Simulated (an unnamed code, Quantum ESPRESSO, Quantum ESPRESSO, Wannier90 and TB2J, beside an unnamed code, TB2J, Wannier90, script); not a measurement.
## TB2J couplings of 1 ML Co on Nb(001), 1 substrate layers against the force theorem without a model

Aim: the exchange couplings of 1 ML Co on Nb(001), 1 substrate layers from a Wannier model by TB2J, checked against a sum over the plane-wave states themselves.

Main program and level: Quantum ESPRESSO, Wannier90 and TB2J, beside the unnamed code; PBE, plane waves, collinear spins.

This account leaves out most program logs.

In doubt: couplings from runs with rigid moments are approximate, which would bear on exchange couplings and what follows from them.

## 1. Set-up

The cell holds 2 atoms: 1 Nb and 1 Co. Its edges and angles: a = 3.328 Å, b = 3.328 Å, c = 15.305 Å, α = 90.0°, β = 90.0°, γ = 90.0°. pseudomorphic film on a typed substrate lattice, hard-sphere layer spacings, unrelaxed, 14 A of vacuum. Vacuum lies along c.

Coordinates:

```cif
data_structure
_symmetry_space_group_name_H-M 'P 1'
_symmetry_Int_Tables_number 1
_cell_length_a 3.3279
_cell_length_b 3.3279
_cell_length_c 15.3054
_cell_angle_alpha 90.000
_cell_angle_beta 90.000
_cell_angle_gamma 90.000
_cell_volume 169.51
loop_
_atom_site_label
_atom_site_type_symbol
_atom_site_fract_x
_atom_site_fract_y
_atom_site_fract_z
_atom_site_occupancy
Nb1 Nb 0.00000 0.00000 0.45735 1
Co2 Co 0.50000 0.50000 0.54265 1
```

 

## 2. The magnetic state

Isotropic couplings come from the two spin channels of a collinear state, so this run has no spin–orbit coupling. It also sets the energy scale for the windows.

Starting order: parallel moments.

Contents of scf.in:

```
&control
  calculation = 'scf', prefix = 'w', outdir = './tmp', pseudo_dir = './pseudo'
/
&system
  ibrav = 0, nat = 2, ntyp = 2
  ecutwfc = 82
  occupations = 'smearing', smearing = 'fd', degauss = 0.003675
  nbnd = 29
  nspin = 2
  starting_magnetization(2) = 0.176
/
&electrons
  conv_thr = 1e-09, mixing_beta = 0.4, mixing_mode = 'plain', electron_maxstep = 100
/
CELL_PARAMETERS angstrom
 3.32790000 0.00000000 0.00000000
 0.00000000 3.32790000 0.00000000
 0.00000000 0.00000000 15.30542900
ATOMIC_SPECIES
 Nb 1.0 Nb.upf
 Co 1.0 Co.upf
ATOMIC_POSITIONS crystal
 Nb 0.00000000 0.00000000 0.45735400
 Co 0.50000000 0.50000000 0.54264600
K_POINTS automatic
 6 6 1 0 0 0
```

Run with:

```sh
$ OMP_NUM_THREADS=1 mpirun -n 2 pw.x -nk 2 -in scf.in > scf.out
```

Hardware: 2 MPI ranks of Arm Neoverse V2, shared host.

Read from the output:

| Quantity | Value |
| --- | --- |
| Fermi energy | -0.2398 eV |
| magnetization | 2.05 μB |
| absolute magnetization | 2.21 μB |

Spin moment in the sphere by atom:

```
atom  spin moment in the sphere (μB)
 Nb1                            0.29
 Co2                            1.46
```

The run ends ferromagnetic, in the typed pattern.

## 3. Non-self-consistent run

This interface needs every point of a uniform mesh, without symmetry, and many empty states for the outer window.

Contents of nscf.in:

```
&control
  calculation = 'nscf', prefix = 'w', outdir = './tmp', pseudo_dir = './pseudo', verbosity = 'low'
/
&system
  ibrav = 0, nat = 2, ntyp = 2
  ecutwfc = 82
  occupations = 'smearing', smearing = 'fd', degauss = 0.003675
  nbnd = 89
  nspin = 2
  starting_magnetization(2) = 0.176
  nosym = .true., noinv = .true.
/
&electrons
  conv_thr = 1e-09, mixing_beta = 0.4, mixing_mode = 'plain', electron_maxstep = 100, diago_full_acc = .true.
/
CELL_PARAMETERS angstrom
 3.32790000 0.00000000 0.00000000
 0.00000000 3.32790000 0.00000000
 0.00000000 0.00000000 15.30542900
ATOMIC_SPECIES
 Nb 1.0 Nb.upf
 Co 1.0 Co.upf
ATOMIC_POSITIONS crystal
 Nb 0.00000000 0.00000000 0.45735400
 Co 0.50000000 0.50000000 0.54264600
K_POINTS crystal
16
 0.0000000000 0.0000000000 0.0000000000 0.06250000
 0.0000000000 0.2500000000 0.0000000000 0.06250000
 0.0000000000 0.5000000000 0.0000000000 0.06250000
 ... (the rest of the uniform mesh)
```

Run with:

```sh
$ OMP_NUM_THREADS=1 mpirun -n 2 pw.x -nk 2 -in nscf.in > nscf.out
```

## 4. The interface to Wannier90, spin up

Overlaps and projections are written for Wannier90; the same call with spin_component = 'down' serves the other channel.

Contents of pw2wan.in:

```
&inputpp
  outdir = './tmp', prefix = 'w', seedname = 'w_up'
  write_mmn = .true., write_amn = .true., spin_component = 'up'
/
```

Run with:

```sh
$ OMP_NUM_THREADS=1 mpirun -n 2 pw2wannier90.x -in pw2wan.in > pw2wannier90_up.out
```

## 5. Wannier90, spin up

Wannier90 first disentangles the subspace, then fixes the gauge.

Contents of w_up.win:

```
num_wann = 18
num_bands = 81
exclude_bands = 1-8
dis_win_max = 31.14
dis_froz_max = 2.76
dis_num_iter = 200
dis_conv_tol = 1e-7
dis_mix_ratio = 0.8
num_iter = 100
conv_tol = 1e-6
conv_window = 4
num_print_cycles = 50
guiding_centres = true
write_hr = true
write_xyz = true
begin projections
f=0.000000,0.000000,0.457354:s;p;d
f=0.500000,0.500000,0.542646:s;p;d
end projections
begin unit_cell_cart
ang
 3.32790000 0.00000000 0.00000000
 0.00000000 3.32790000 0.00000000
 0.00000000 0.00000000 15.30542900
end unit_cell_cart
begin atoms_frac
Nb 0.00000000 0.00000000 0.45735400
Co 0.50000000 0.50000000 0.54264600
end atoms_frac
mp_grid = 4 4 1
begin kpoints
 0.0000000000 0.0000000000 0.0000000000
 0.0000000000 0.2500000000 0.0000000000
 0.0000000000 0.5000000000 0.0000000000
 ... (the rest of the uniform mesh)
end kpoints
```

Run with:

```sh
$ OMP_NUM_THREADS=1 mpirun -n 2 wannier90.x w_up > wannier90_up.out
```

Wannier90's subspace iteration was stopped at its cap, which is common practice; the check of the interpolation is the first test of the model.

Read from the output:

* gauge-invariant spread: 16.89 Å²
* diagonal spread: 0.02345 Å²
* off-diagonal spread: 6.264 Å²
* total spread: 23.18 Å²

Interpolated by postw90 (geninterp) along a path through the zone, the model misses the run's bands near the Fermi energy by 22 meV r.m.s. (137 meV at most).

## 6. Wannier90, spin down

w_dn.win is the same file as w_up.win; the overlaps are those of the other spin channel.

Run with:

```sh
$ OMP_NUM_THREADS=1 mpirun -n 2 wannier90.x w_dn > wannier90_dn.out
```

Wannier90's subspace iteration was stopped at its cap, which is common practice; the check of the interpolation is the first test of the model.

Numbers from this step:

```yaml
gauge_invariant_spread: 16.68 Å²
diagonal_spread: 0.02763 Å²
off_diagonal_spread: 6.409 Å²
total_spread: 23.12 Å²
```

Interpolated by postw90 (geninterp) along a path through the zone, the model misses the run's bands near the Fermi energy by 12 meV r.m.s. (64 meV at most).

## 7. Couplings by TB2J, mesh 7×7×1

TB2J builds Green's functions from the two spin models and rotates the on-site exchange splitting of each magnetic atom.

Run with:

```sh
$ OMP_NUM_THREADS=1 wann2J.py --posfile POSCAR --efermi -0.2398 --kmesh 7 7 1 --elements Co --prefix_up w_up --prefix_down w_dn --emin -6.0 --nz 60 --rcut 8 --np 1 --output_path TB2J_results > tb2j.out
```

exchange.out, its first lines:

```text
==========================================================================================
Information:
Exchange parameters generated by TB2J 0.9.22
 Input from collinear Wannier90 data.
 Tight binding data from ./.
 Prefix of wannier function files:w_up and w_dn.
Warning: Please check if the noise level of Wannier function Hamiltonian to make sure it is much smaller than the exchange values.

Wannier90 WS interpolation: global ndegen Wigner-Seitz weights (scheme 1).

==========================================================================================
Cell (Angstrom):
3.32790000  0.00000000  0.00000000
0.00000000  3.32790000  0.00000000
0.00000000  0.00000000  15.30542900

==========================================================================================
Atoms:
(Note: charge and magmoms only count the wannier functions.)
Atom number        x             y             z       w_charge  w_magmom
Nb1             0.00000000    0.00000000    6.99999917    4.9482    0.6166
Co1             1.66395000    1.66395000    8.30542983    9.0521    1.3994
Total                                                    14.0004    2.0160

==========================================================================================
Orbitals used in decomposition:
The name of the orbitals for the decomposition:
Co1 : ['orb_1', 'orb_2', 'orb_3', 'orb_4', 'orb_5', 'orb_6', 'orb_7', 'orb_8', 'orb_9']

==========================================================================================
Exchange:
    i      j          R        J_iso(meV)          vector          distance(A)
----------------------------------------------------------------------------------------
   Co1   Co1   (  0,   1,   0) -4.6504   ( 0.000,  3.328,  0.000)  3.328
J_iso: -4.6504
Combined J tensor (meV) [J = Jiso*I + DMI_antisymmetric + Jani_symmetric]:
[[-4.65  0.    0.  ]
 [ 0.   -4.65  0.  ]
 [ 0.    0.   -4.65]]
----------------------------------------------------------------------------------------
   Co1   Co1   (  1,   0,   0) -4.6504   ( 3.328,  0.000,  0.000)  3.328
J_iso: -4.6504
Combined J tensor (meV) [J = Jiso*I + DMI_antisymmetric + Jani_symmetric]:
[[-4.65  0.    0.  ]
 [ 0.   -4.65  0.  ]
 [ 0.    0.   -4.65]]
----------------------------------------------------------------------------------------
   Co1   Co1   ( -1,   0,   0) -4.6504   (-3.328,  0.000,  0.000)  3.328
J_iso: -4.6504
Combined J tensor (meV) [J = Jiso*I + DMI_antisymmetric + Jani_symmetric]:
[[-4.65  0.    0.  ]
 [ 0.   -4.65  0.  ]
 [ 0.    0.   -4.65]]
----------------------------------------------------------------------------------------
   Co1   Co1   (  0,  -1,   0) -4.6504   ( 0.000, -3.328,  0.000)  3.328
J_iso: -4.6504
Combined J tensor (meV) [J = Jiso*I + DMI_antisymmetric + Jani_symmetric]:
[[-4.65  0.    0.  ]
 [ 0.   -4.65  0.  ]
 [ 0.    0.   -4.65]]
```

## 8. The force theorem without a model

The same theorem can be summed over the plane-wave states with the whole exchange field, which needs no model and serves as the reference.

Contents of input.yaml:

```yaml
crystal:
  lattice:
    - [3.3279, 0.0, 0.0]
    - [0.0, 3.3279, 0.0]
    - [0.0, 0.0, 15.305429]
  atoms:
    - { symbol: Nb, position: [0.0, 0.0, 0.457354] }
    - { symbol: Co, position: [0.5, 0.5, 0.542646], spin: 2.0 }
magnetization:
  spin_polarized: true
kpoints:
  mp_grid: { grid: [6, 6, 1] }
scf:
  occupations: { method: fermi_dirac, width: 0.1 }
  max_iter: 120
hamiltonian:
  xc: pbe
output:
  eigenstates:
    nscf_kmesh: { grid: [8, 8, 1] }
    top_band: c45
    exchange_couplings: { magnetic: [{ species: Co }], moments: rigid }
```

Run with:

```sh
$ dft run input.yaml --threads 2 --pin off --max-ram 5120MiB --backend cpu --events-out ev --progress --plain --runs-dir out
```

The job ended after 19 s (2 threads; peak memory 0.54 GiB).

Both sets by shell (meV; means, or a range where the pairs of a shell differ clearly):

```
 pair  distance (Å)  pairs   TB2J  without a model
Co-Co         3.328      4  -4.65            -4.84
Co-Co         4.706      4  -2.68           -0.816
Co-Co         6.656      4   1.93             1.75
```

## 9. Results

| Item | Value |
| --- | --- |
| J of Co-Co at 3.328 Å, TB2J (E = −Σ J e·e, ordered pairs) | -4.65 meV |
| J of Co-Co at 3.328 Å, without a model | -4.84 meV |
| r.m.s. difference over the listed pairs | 36 % of the reference |

**Reading.** For the strongest shell of the reference, Co-Co at 3.328 Å, TB2J gives -4.65 meV and the sum without a model -4.84 meV; over all listed pairs the two differ by 36 % of the reference (r.m.s.). The TB2J set misses by more than a quarter, so it isn't confirmed. TB2J takes the on-site part of the exchange splitting and leaves out spin-dependent hoppings, so its couplings hang on the Wannier functions; known faults of TB2J with misplaced Wannier centres can add to a miss. The reference is free of that choice, but its convergence in the mesh wasn't tested. Potentials (norm-conserving and PAW), meshes and smearings (0.05 and 0.1 eV) differ too, and the largest site moments are 1.46 and 1.43 μB. Summed over the listed shells with the signs of this state, the reference couplings are negative, so they speak against it. Nb carries a moment too, and its couplings are in neither set. Both rotate rigid moments at a frozen potential, which can miss size and sign. The typed state was kept; it was not shown to be the lowest, and a real sample may order otherwise.

[Logs and program files are shortened in this print: banners, set-up blocks, solver, clock and traceback lines can be left out without a mark of their own.]

[Logs are printed without paths, hosts, clocks, repeated set-up lines and the standing remarks that a program may print on its own settings, such as how far it seeks lower states.]

[Hosts, paths, dates, database ids (printed as entryN), source tags and the programs' standing remarks are cut or masked in the printed files.]

[Where a cell is said to come from a database of computed structures, the database is the Materials Project.]

[Lattice constants of own cells that a recipe calls measured were typed without a cited source.]

[This study's Quantum ESPRESSO runs used version 7.5.]
